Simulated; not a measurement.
**Simulated STM of Rh(100)-(3x1) missing row**

Wanted: filled- and empty-state images of Rh(100)-(3x1) missing row.

Program: an electronic-structure code. Level of theory: plane-wave DFT, PBE-D3(BJ), built-in PAW, in the first sound run; inputs show where later runs differ. Results are calculated unless marked as measured.

## 1. The starting structure

The cell holds 11 atoms: 11 Rh. Cell: a = 8.061 Å, b = 2.687 Å, c = 22.700 Å, α = 90.0°, β = 90.0°, γ = 90.0°. Vacuum lies along c.

Coordinates:

```cif
data_structure
_symmetry_space_group_name_H-M 'P 1'
_symmetry_Int_Tables_number 1
_cell_length_a 8.0610
_cell_length_b 2.6870
_cell_length_c 22.7000
_cell_angle_alpha 90.000
_cell_angle_beta 90.000
_cell_angle_gamma 90.000
_cell_volume 491.68
loop_
_atom_site_label
_atom_site_type_symbol
_atom_site_fract_x
_atom_site_fract_y
_atom_site_fract_z
_atom_site_occupancy
Rh1 Rh 0.16667 0.50000 0.37445 1
Rh2 Rh 0.50000 0.50000 0.37445 1
Rh3 Rh 0.83333 0.50000 0.37445 1
Rh4 Rh 0.00000 0.00000 0.45815 1
Rh5 Rh 0.33333 0.00000 0.45815 1
Rh6 Rh 0.66667 0.00000 0.45815 1
Rh7 Rh 0.16667 0.50000 0.54185 1
Rh8 Rh 0.50000 0.50000 0.54185 1
Rh9 Rh 0.83333 0.50000 0.54185 1
Rh10 Rh 0.00000 0.00000 0.62555 1
Rh11 Rh 0.33333 0.00000 0.62555 1
```

## 2. Relaxation

The structure is relaxed first, because levels and dipoles at a surface follow the positions of the outer atoms.

File input.yaml:

```yaml
crystal:
  lattice:
    - [8.0610173055, 0.0, 0.0]
    - [0.0, 2.6870057685, 0.0]
    - [0.0, 0.0, 22.7]
  atoms:
    - { symbol: Rh, position: [0.16666667, 0.5, 0.3744493392] }
    - { symbol: Rh, position: [0.5, 0.5, 0.3744493392] }
    - { symbol: Rh, position: [0.83333333, 0.5, 0.3744493392] }
    - { symbol: Rh, position: [0.0, 0.0, 0.4581497797] }
    - { symbol: Rh, position: [0.33333333, 0.0, 0.4581497797] }
    - { symbol: Rh, position: [0.66666667, 0.0, 0.4581497797] }
    - { symbol: Rh, position: [0.16666667, 0.5, 0.5418502203] }
    - { symbol: Rh, position: [0.5, 0.5, 0.5418502203] }
    - { symbol: Rh, position: [0.83333333, 0.5, 0.5418502203] }
    - { symbol: Rh, position: [0.0, 0.0, 0.6255506608] }
    - { symbol: Rh, position: [0.33333333, 0.0, 0.6255506608] }
kpoints:
  mp_grid: { grid: [4, 10, 1] }
hamiltonian:
  xc: pbe
  dispersion: d3bj
scf:
  occupations: { method: fermi_dirac, width: 0.1 }
  convergence: { dr2_threshold: 1.0e-08 }
efield:
  axis: 3
  dipole_correction: true
  ramp_position: 0.97
  ramp_width: 0.06
relax:
  f_tol: 0.015
  max_steps: 90
  constraints: [{ sites: [0, 1, 2, 3, 4, 5] }]
output:
  write_potential: true
  write_density: true
  volumetric_format: npy
```

Run with:

```
> dft run input.yaml --threads 4 --pin off --max-ram 6144MiB --backend cpu --events-out ev --progress --plain --runs-dir out
```

Numbers of over 12 decimals in the logs are rounded to 6 here.

What it wrote:

```text
Engine: dft, x86_64-unknown-linux-gnu
Pseudopotentials: kind: paw
Pseudopotential: Rh, paw, valence charge 17, recommended cutoff 420 eV (normal), Rh.paw
Functional definition: PBE
  parameter kappa = 0.804
  parameter beta = 0.066725
  exchange = pbe_x(kappa = kappa, mu = beta*pi^2/3)
  correlation = pbe_c(beta = beta)
Crystal: 11 atoms, lattice volume = 491.682 Å³
Basis set: ecut = 420 eV, 9673 PW (Γ), exchange–correlation on 108×36×320 points (8 copies of the dense FFT grid, shifted against one another)
Bands: 113, of which v1, the nominal top of the filled ones, is band 94 counted from 1 (93 counted from 0)
Symmetry: 4 space group operations
Space group: Pmm2 (ITA 25), of the structure as read, at distance tolerance 7.9e-5 Å
k-points: 18 of 40
Non-local potential: Rh, projectors of the file, l = 0: 3, l = 1: 2, l = 2: 2, l = 3: 1
PAW form: soft (Blöchl's): semilocal exchange-correlation on the pseudo side does not see the compensation charge
PAW one-centre angular grid: Rh, 590 points (default); XC on 64 Gauss nodes
Initial density: superposition of atomic densities (neutral atoms: chi_scale 0, normalization atom), corrected by the library's trained network
Initial wavefunctions: pseudopotential atomic-orbital guess
Functional: x = pbe(κ = 0.804, μ = 0.219515), c = pbe(β = 0.066725)
SCF iter   1: F=—  HF=-70429.741452 eV  |F-HF|=—  |Δ(HF+E_count)|=         —  Δρ=8.49e-3  dr2=2.31e0  ethr=1.77e-3  p=0.039 e·Å  D=1.44e-2 V/Å  ΔV_dip=-0.33 eV  dr2_dipole=6.17e-1  V_vac-E_F(+/−)=4.48/4.81 eV  ⟨swp⟩=8.8  Hψ=9278  notcnv=0  defer=23
efield: sawtooth ramp at fractional position 0.9700 (set: `efield.ramp_position`, or a place that a band, a saddle search or an elastic batch's reference lends), width 0.0600; the density the first Hamiltonian is built on has a dipole p = 0.039 e·Å; the dipole correction subtracts the counter field D = 1.44e-2 V/Å, which shifts the + side's vacuum level by -0.33 eV against the − side's; the planar-averaged density in the ramp window peaks in size at 5.9e-6 e/Å³
preconditioner: auto → LDOS  [metal: Δε(μ)=0.002 eV  Ē_g=5.100 eV  σ=0.100 eV  W_gap=0.00  n_scr=72 (ndim 8)  ℏωp=16.7 eV  f_vac=0.614  D(μ)=20.73/eV (n_scr^D=170)  β→1.0]
SCF iter   2: F=—  HF=-70429.711509 eV  |F-HF|=—  |Δ(HF+E_count)|=   2.99e-2  Δρ=3.71e-3  dr2=5.21e-2  ethr=1.24e-3  p=0.036 e·Å  D=1.33e-2 V/Å  ΔV_dip=-0.30 eV  dr2_dipole=7.82e-5  V_vac-E_F(+/−)=4.73/5.04 eV  ⟨swp⟩=2.2  Hψ=2446  notcnv=0  defer=52
SCF iter   3: F=—  HF=-70429.714556 eV  |F-HF|=—  |Δ(HF+E_count)|=   3.05e-3  Δρ=2.09e-3  dr2=3.50e-2  ethr=2.78e-5  p=0.032 e·Å  D=1.19e-2 V/Å  ΔV_dip=-0.27 eV  dr2_dipole=2.05e-3  V_vac-E_F(+/−)=4.72/4.99 eV  ⟨swp⟩=3.7  Hψ=4966  notcnv=0  defer=52
SCF iter   4: F=—  HF=-70429.710421 eV  |F-HF|=—  |Δ(HF+E_count)|=   4.13e-3  Δρ=6.45e-4  dr2=3.36e-3  ethr=1.87e-5  p=0.033 e·Å  D=1.22e-2 V/Å  ΔV_dip=-0.28 eV  dr2_dipole=3.62e-4  V_vac-E_F(+/−)=4.74/5.02 eV  ⟨swp⟩=2.6  Hψ=2926  notcnv=0  defer=52
SCF iter   5: F=—  HF=-70429.710328 eV  |F-HF|=—  |Δ(HF+E_count)|=   9.25e-5  Δρ=1.12e-4  dr2=2.55e-4  ethr=1.80e-6  p=0.034 e·Å  D=1.24e-2 V/Å  ΔV_dip=-0.28 eV  dr2_dipole=1.16e-5  V_vac-E_F(+/−)=4.75/5.03 eV  ⟨swp⟩=1.3  Hψ=2065  notcnv=0  defer=52
SCF iter   6: F=—  HF=-70429.710383 eV  |F-HF|=—  |Δ(HF+E_count)|=   5.49e-5  Δρ=3.55e-5  dr2=2.06e-5  ethr=1.36e-7  p=0.034 e·Å  D=1.24e-2 V/Å  ΔV_dip=-0.28 eV  dr2_dipole=2.47e-8  V_vac-E_F(+/−)=4.75/5.04 eV  ⟨swp⟩=2.0  Hψ=3007  notcnv=0  defer=52
SCF iter   7: F=—  HF=-70429.709810 eV  |F-HF|=—  |Δ(HF+E_count)|=   5.73e-4  Δρ=1.51e-5  dr2=1.33e-6  ethr=1.10e-8  p=0.034 e·Å  D=1.24e-2 V/Å  ΔV_dip=-0.28 eV  dr2_dipole=1.06e-10  V_vac-E_F(+/−)=4.76/5.04 eV  ⟨swp⟩=2.3  Hψ=3334  notcnv=0  defer=52
SCF iter   8: F=—  HF=-70429.710382 eV  |F-HF|=—  |Δ(HF+E_count)|=   5.72e-4  Δρ=6.07e-6  dr2=2.93e-7  ethr=7.10e-10  p=0.034 e·Å  D=1.24e-2 V/Å  ΔV_dip=-0.28 eV  dr2_dipole=3.61e-9  V_vac-E_F(+/−)=4.76/5.04 eV  ⟨swp⟩=2.3  Hψ=3569  notcnv=0  defer=49
SCF iter   9: F=—  HF=-70429.710382 eV  |F-HF|=—  |Δ(HF+E_count)|=   6.70e-7  Δρ=2.59e-6  dr2=5.08e-8  ethr=1.57e-10  p=0.034 e·Å  D=1.24e-2 V/Å  ΔV_dip=-0.28 eV  dr2_dipole=9.03e-10  V_vac-E_F(+/−)=4.76/5.04 eV  ⟨swp⟩=2.6  Hψ=3250  notcnv=0  defer=49
SCF iter  10: F=-70429.710383 eV  HF=-70429.710382 eV  |F-HF|=5.20e-8  |Δ(HF+E_count)|=   2.84e-8  Δρ=8.87e-7  dr2=4.32e-9  ethr=5.35e-12  p=0.034 e·Å  D=1.24e-2 V/Å  ΔV_dip=-0.28 eV  dr2_dipole=2.03e-10  V_vac-E_F(+/−)=4.76/5.04 eV  ⟨swp⟩=10.2  Hψ=14795  notcnv=0
SCF 1 converged in 10 iterations: F = -70429.710383 eV  dr2 = 4.32e-9
  greatest PAW one-centre occupation: 1.000 electrons in one spin orbital (limit 2), on the Rh atom at site 5 (counted from 0), in its partial waves of l = 0
relax step   1: F+E_penalty+E_count = -70429.71038252 eV  Δ(F+E_penalty+E_count) = +0.000e0 eV  max|allowed force component| = 6.737e-1 eV/Å  Δτ_max = 0.0000 Å  (10 SCF iters, accepted)
Initial density: handed on by an earlier stage of this run
Initial wavefunctions: those handed on with the density
SCF iter   1: F=—  HF=-70429.938447 eV  |F-HF|=—  |Δ(HF+E_count)|=         —  Δρ=1.83e-2  dr2=8.22e0  ethr=3.10e-3  p=0.034 e·Å  D=1.24e-2 V/Å  ΔV_dip=-0.28 eV  dr2_dipole=2.14e0  V_vac-E_F(+/−)=4.72/5.00 eV  ⟨swp⟩=5.2  Hψ=5126  notcnv=0  defer=13
efield: sawtooth ramp at fractional position 0.9700 (set: `efield.ramp_position`, or a place that a band, a saddle search or an elastic batch's reference lends), width 0.0600; the density the first Hamiltonian is built on has a dipole p = 0.034 e·Å; the dipole correction subtracts the counter field D = 1.24e-2 V/Å, which shifts the + side's vacuum level by -0.28 eV against the − side's; the planar-averaged density in the ramp window peaks in size at 7.4e-6 e/Å³
preconditioner: auto → LDOS  [metal: Δε(μ)=0.012 eV  Ē_g=5.270 eV  σ=0.100 eV  W_gap=0.03  n_scr=72 (ndim 8)  ℏωp=16.7 eV  f_vac=0.622  D(μ)=20.78/eV (n_scr^D=170)  β→1.0]
SCF iter   2: F=—  HF=-70429.789455 eV  |F-HF|=—  |Δ(HF+E_count)|=   1.49e-1  Δρ=7.36e-3  dr2=2.23e-1  ethr=3.10e-3  p=0.030 e·Å  D=1.09e-2 V/Å  ΔV_dip=-0.25 eV  dr2_dipole=1.88e-2  V_vac-E_F(+/−)=4.83/5.08 eV  ⟨swp⟩=2.1  Hψ=2481  notcnv=0  defer=48
SCF iter   3: F=—  HF=-70429.796748 eV  |F-HF|=—  |Δ(HF+E_count)|=   7.29e-3  Δρ=4.73e-3  dr2=1.16e-1  ethr=1.19e-4  p=0.038 e·Å  D=1.41e-2 V/Å  ΔV_dip=-0.32 eV  dr2_dipole=4.40e-3  V_vac-E_F(+/−)=4.73/5.05 eV  ⟨swp⟩=2.8  Hψ=4036  notcnv=0  defer=52
[...]
SCF iter   9: F=—  HF=-70429.819008 eV  |F-HF|=—  |Δ(HF+E_count)|=   1.66e-6  Δρ=2.04e-6  dr2=4.24e-8  ethr=1.66e-10  p=0.031 e·Å  D=1.13e-2 V/Å  ΔV_dip=-0.26 eV  dr2_dipole=1.33e-9  V_vac-E_F(+/−)=4.80/5.05 eV  ⟨swp⟩=2.1  Hψ=2743  notcnv=0  defer=48
SCF iter  10: F=-70429.819008 eV  HF=-70429.819008 eV  |F-HF|=1.97e-8  |Δ(HF+E_count)|=   2.37e-7  Δρ=7.05e-7  dr2=6.62e-9  ethr=5.35e-12  p=0.031 e·Å  D=1.13e-2 V/Å  ΔV_dip=-0.26 eV  dr2_dipole=3.75e-10  V_vac-E_F(+/−)=4.80/5.05 eV  ⟨swp⟩=9.7  Hψ=13958  notcnv=0
SCF 3 converged in 10 iterations: F = -70429.819008 eV  dr2 = 6.62e-9
relax step   3: F+E_penalty+E_count = -70429.81900837 eV  Δ(F+E_penalty+E_count) = -3.241e-2 eV  max|allowed force component| = 6.705e-2 eV/Å  Δτ_max = 0.0659 Å  (10 SCF iters, accepted)
SCF iter   1: F=—  HF=-70429.820028 eV  |F-HF|=—  |Δ(HF+E_count)|=         —  Δρ=7.48e-4  dr2=7.01e-3  ethr=8.25e-5  p=0.031 e·Å  D=1.13e-2 V/Å  ΔV_dip=-0.26 eV  dr2_dipole=2.11e-3  V_vac-E_F(+/−)=4.80/5.06 eV  ⟨swp⟩=2.0  Hψ=3222  notcnv=0  defer=49
efield: sawtooth ramp at fractional position 0.9700 (set: `efield.ramp_position`, or a place that a band, a saddle search or an elastic batch's reference lends), width 0.0600; the density the first Hamiltonian is built on has a dipole p = 0.031 e·Å; the dipole correction subtracts the counter field D = 1.13e-2 V/Å, which shifts the + side's vacuum level by -0.26 eV against the − side's; the planar-averaged density in the ramp window peaks in size at 4.3e-6 e/Å³
preconditioner: auto → LDOS  [metal: Δε(μ)=0.020 eV  Ē_g=5.208 eV  σ=0.100 eV  W_gap=0.05  n_scr=72 (ndim 8)  ℏωp=16.7 eV  f_vac=0.619  D(μ)=20.79/eV (n_scr^D=170)  β→1.0]
SCF iter   2: F=—  HF=-70429.819894 eV  |F-HF|=—  |Δ(HF+E_count)|=   1.34e-4  Δρ=3.42e-4  dr2=5.22e-4  ethr=3.75e-6  p=0.031 e·Å  D=1.12e-2 V/Å  ΔV_dip=-0.25 eV  dr2_dipole=8.53e-5  V_vac-E_F(+/−)=4.80/5.06 eV  ⟨swp⟩=2.1  Hψ=3022  notcnv=0  defer=49
SCF iter   3: F=—  HF=-70429.819907 eV  |F-HF|=—  |Δ(HF+E_count)|=   1.29e-5  Δρ=2.21e-4  dr2=2.80e-4  ethr=2.79e-7  p=0.030 e·Å  D=1.12e-2 V/Å  ΔV_dip=-0.25 eV  dr2_dipole=2.63e-5  V_vac-E_F(+/−)=4.80/5.05 eV  ⟨swp⟩=2.8  Hψ=3807  notcnv=0  defer=49
SCF iter   4: F=—  HF=-70429.819875 eV  |F-HF|=—  |Δ(HF+E_count)|=   3.21e-5  Δρ=8.85e-5  dr2=2.42e-5  ethr=1.50e-7  p=0.030 e·Å  D=1.12e-2 V/Å  ΔV_dip=-0.25 eV  dr2_dipole=2.29e-6  V_vac-E_F(+/−)=4.80/5.05 eV  ⟨swp⟩=2.0  Hψ=2829  notcnv=0  defer=49
SCF iter   5: F=—  HF=-70429.819385 eV  |F-HF|=—  |Δ(HF+E_count)|=   4.90e-4  Δρ=2.39e-5  dr2=2.54e-6  ethr=1.29e-8  p=0.030 e·Å  D=1.12e-2 V/Å  ΔV_dip=-0.25 eV  dr2_dipole=2.75e-8  V_vac-E_F(+/−)=4.80/5.05 eV  ⟨swp⟩=2.0  Hψ=3289  notcnv=0  defer=49
SCF iter   6: F=—  HF=-70429.819944 eV  |F-HF|=—  |Δ(HF+E_count)|=   5.59e-4  Δρ=6.67e-6  dr2=2.54e-7  ethr=1.36e-9  p=0.030 e·Å  D=1.12e-2 V/Å  ΔV_dip=-0.25 eV  dr2_dipole=7.40e-10  V_vac-E_F(+/−)=4.80/5.05 eV  ⟨swp⟩=2.1  Hψ=3361  notcnv=0  defer=49
SCF iter   7: F=—  HF=-70429.819944 eV  |F-HF|=—  |Δ(HF+E_count)|=   4.31e-7  Δρ=1.74e-6  dr2=1.85e-8  ethr=1.36e-10  p=0.030 e·Å  D=1.12e-2 V/Å  ΔV_dip=-0.25 eV  dr2_dipole=1.55e-10  V_vac-E_F(+/−)=4.80/5.05 eV  ⟨swp⟩=2.0  Hψ=3107  notcnv=0  defer=49
SCF iter   8: F=-70429.819944 eV  HF=-70429.819944 eV  |F-HF|=6.02e-8  |Δ(HF+E_count)|=   5.69e-8  Δρ=6.12e-7  dr2=2.44e-9  ethr=5.35e-12  p=0.030 e·Å  D=1.12e-2 V/Å  ΔV_dip=-0.25 eV  dr2_dipole=1.45e-10  V_vac-E_F(+/−)=4.80/5.05 eV  ⟨swp⟩=9.7  Hψ=14195  notcnv=0
SCF 4 converged in 8 iterations: F = -70429.819944 eV  dr2 = 2.44e-9
relax step   4: F+E_penalty+E_count = -70429.81994445 eV  Δ(F+E_penalty+E_count) = -9.361e-4 eV  max|allowed force component| = 1.117e-2 eV/Å  Δτ_max = 0.0100 Å  (8 SCF iters, accepted)
NSCF: frozen V_eff on 18 k-points
the band table was solved once a step of the walk had ended and its energy, with any forces and stress, was formed, with the checks that follow a solve (10481 applications of the Hamiltonian). They found nothing against the state; the energy, forces and stress were not computed again (output.eigenvalues in the input reference)
WARN: The output density's exchange-correlation potential varies sharply where the density is thin. Do not read a vacuum level from v_tot or v_xc, or from such a field of the output density. On a cell that repeats whose density bears no net charge and no dipole along the vacuum's axis use v_es (v_loc + v_h of the components); under efield.dipole_correction with no amplitude use v_es + v_field, which holds any externa [...]
SCF converged after 8 iterations
Free energy (F): -70429.819944 eV
Harris-Foulkes:  -70429.819944 eV  (|F-HF|=6.02e-8)
Internal energy: -70429.142444 eV  (E = F + TS)
E sigma→0 (E₀):  -70429.481194 eV
Entropy (-TS):   -0.677500 eV (-61.591 meV/atom)
Fermi energy:    3.474199 eV
Dipole field:    D = 0.011230 V/Å  (p = 0.030513 e·Å, saw-weighted, corrected)
Work function:   Φ+ = 4.8001 eV   Φ− = 5.0550 eV
Levels:          The Fermi level and band energies are counted from a zero that moves with the ramp; work functions are not
--- Per-component energies (eV) ---
  E_band       = -4399.920083
  E_kinetic    = 6296.811665
  E_local      = -283622.999293  (includes V_loc(G=0)·N_el)
  E_nonlocal   = 3915.336866
  E_hartree    = 137524.848878
  E_xc         = -2429.788052
  E_vxc        = -3048.699024  (∫ρ·V_xc dr)
  E_paw        = -39461.487258  (= ΣΔE_a)
  E_vpaw       = -2990.666175  (= ΣTr[D̂ρ^β])
  E_aug_tail   = 0.009425  (compensation charges beyond the density's cutoff)
  E_efield     = 0.000171  (sawtooth field / dipole correction)
  E_vefield    = 0.593858  (∫n·V_field dr)
  E_ewald      = 107352.862266
  E_disp       = -4.737112  (pairwise vdW)
  E_smearing   = -0.677500  (= −TS)
  E_closure    = 0.000000  (closes the sum)
  Σ components = -70429.819944   (vs F -70429.819944, Δ=0.00e0)
--- Forces (eV/Å), atoms counted from 1 ---
  atom   1  Rh     0.00000000     0.00000000     0.60702918
  atom   2  Rh     0.02614486     0.00000000     0.30837629
  atom   3  Rh    -0.02614486     0.00000000     0.30837629
  atom   4  Rh    -0.15714381     0.00000000    -0.44656588
  atom   5  Rh     0.15714381     0.00000000    -0.44656588
  atom   6  Rh     0.00000000     0.00000000    -0.31197155
  atom   7  Rh     0.00000000     0.00000000    -0.00317782
  atom   8  Rh     0.01116606     0.00000000    -0.00579119
  atom   9  Rh    -0.01116606     0.00000000    -0.00579119
  atom  10  Rh    -0.00673859     0.00000000    -0.00195391
  atom  11  Rh     0.00673859     0.00000000    -0.00195391
  max |Σ_I F_I| component: 1.04e-5 eV/Å
--- Band table (eV; the first three rows and the last of 18) ---
  k-point 0: bands = [... 90 lower, 3.1024, 3.2128, 3.2389, 3.2685, 3.4129, 3.5526, 3.5889, 3.7036, ... 15 higher]
  k-point 1: bands = [... 90 lower, 3.0639, 3.1673, 3.2689, 3.3021, 3.3185, 3.5174, 3.6048, 3.6276, ... 15 higher]
  k-point 2: bands = [... 90 lower, 2.9094, 2.9898, 3.0822, 3.2917, 3.3594, 3.4615, 3.5117, 3.6052, ... 15 higher]
  k-point 17: bands = [... 90 lower, 3.7196, 3.7916, 3.9738, 3.9771, 4.1569, 4.3550, 4.4921, 4.6195, ... 15 higher]
--- Relaxed structure (4 steps of the walk, 4 accepted, 0 SCFs on fresh bases) ---
  F+E_penalty+E_count = -70429.81994445 eV   max|allowed force component| = 1.117e-2 eV/Å
  atoms:
    - { symbol: Rh, position: [0.166667, 0.5, 0.3744493392] }
    - { symbol: Rh, position: [0.500000, 0.5, 0.3744493392] }
    - { symbol: Rh, position: [0.833333, 0.5, 0.3744493392] }
    - { symbol: Rh, position: [1.6666666607429387e-9, 0.0, 0.4581497797] }
    - { symbol: Rh, position: [0.333333, 0.0, 0.4581497797] }
    - { symbol: Rh, position: [0.666667, 0.0, 0.4581497797] }
    - { symbol: Rh, position: [0.166667, 0.5, 0.539397] }
    - { symbol: Rh, position: [0.506210, 0.5, 0.542710] }
    - { symbol: Rh, position: [0.827123, 0.5, 0.542710] }
    - { symbol: Rh, position: [0.00326021, 0.0, 0.620213] }
    - { symbol: Rh, position: [0.330073, 0.0, 0.620213] }
```

Run time: 91 s. Hardware: 4 threads of Intel Xeon Platinum 8259CL at 2.50GHz (Skylake/Cascade Lake), shared host; peak memory 1.7 GiB; 5.9 min of CPU time.

The steps of the relaxation:

```
step  energy less that of the first step (eV)  largest force component (eV/Å)
   1                                   0.0000                          0.6737
   2                                  -0.0762                          0.4304
   3                                  -0.1086                          0.0670
   4                                  -0.1096                          0.0112
```

Forces are held to the 4 operations that the run works with; a distortion that breaks them can't arise in this run.

The atoms that moved most (Å):

```
atom      dx     dy      dz  length
Rh10   0.026  0.000  -0.121   0.124
Rh11  -0.026  0.000  -0.121   0.124
 Rh7   0.000  0.000  -0.056   0.056
 Rh8   0.050  0.000   0.020   0.054
 Rh9  -0.050  0.000   0.020   0.054
```

Numbers from this step:

```yaml
energy_at_zero_smearing: -70429.4812 eV
work_function_upper_face: 4.800 eV
work_function_lower_face: 5.055 eV
dipole_along_the_normal: 0.03051 e·Å
step_between_the_vacuum_levels: -0.2549 eV
```

The relaxation took 4 steps and lowered the energy by 0.11 eV; the largest force on the free atoms ends at 0.011 eV/Å.

The work function of the upper face is 4.80 eV.

(Part 1 of 4 ends here.)

[Logs are printed without paths, hosts, clocks, repeated set-up lines and the standing remarks that a program may print on its own settings, such as how far it seeks lower states.]

[Hosts, paths, dates, database ids (printed as entryN), source tags and the programs' standing remarks are cut or masked in the printed files.]
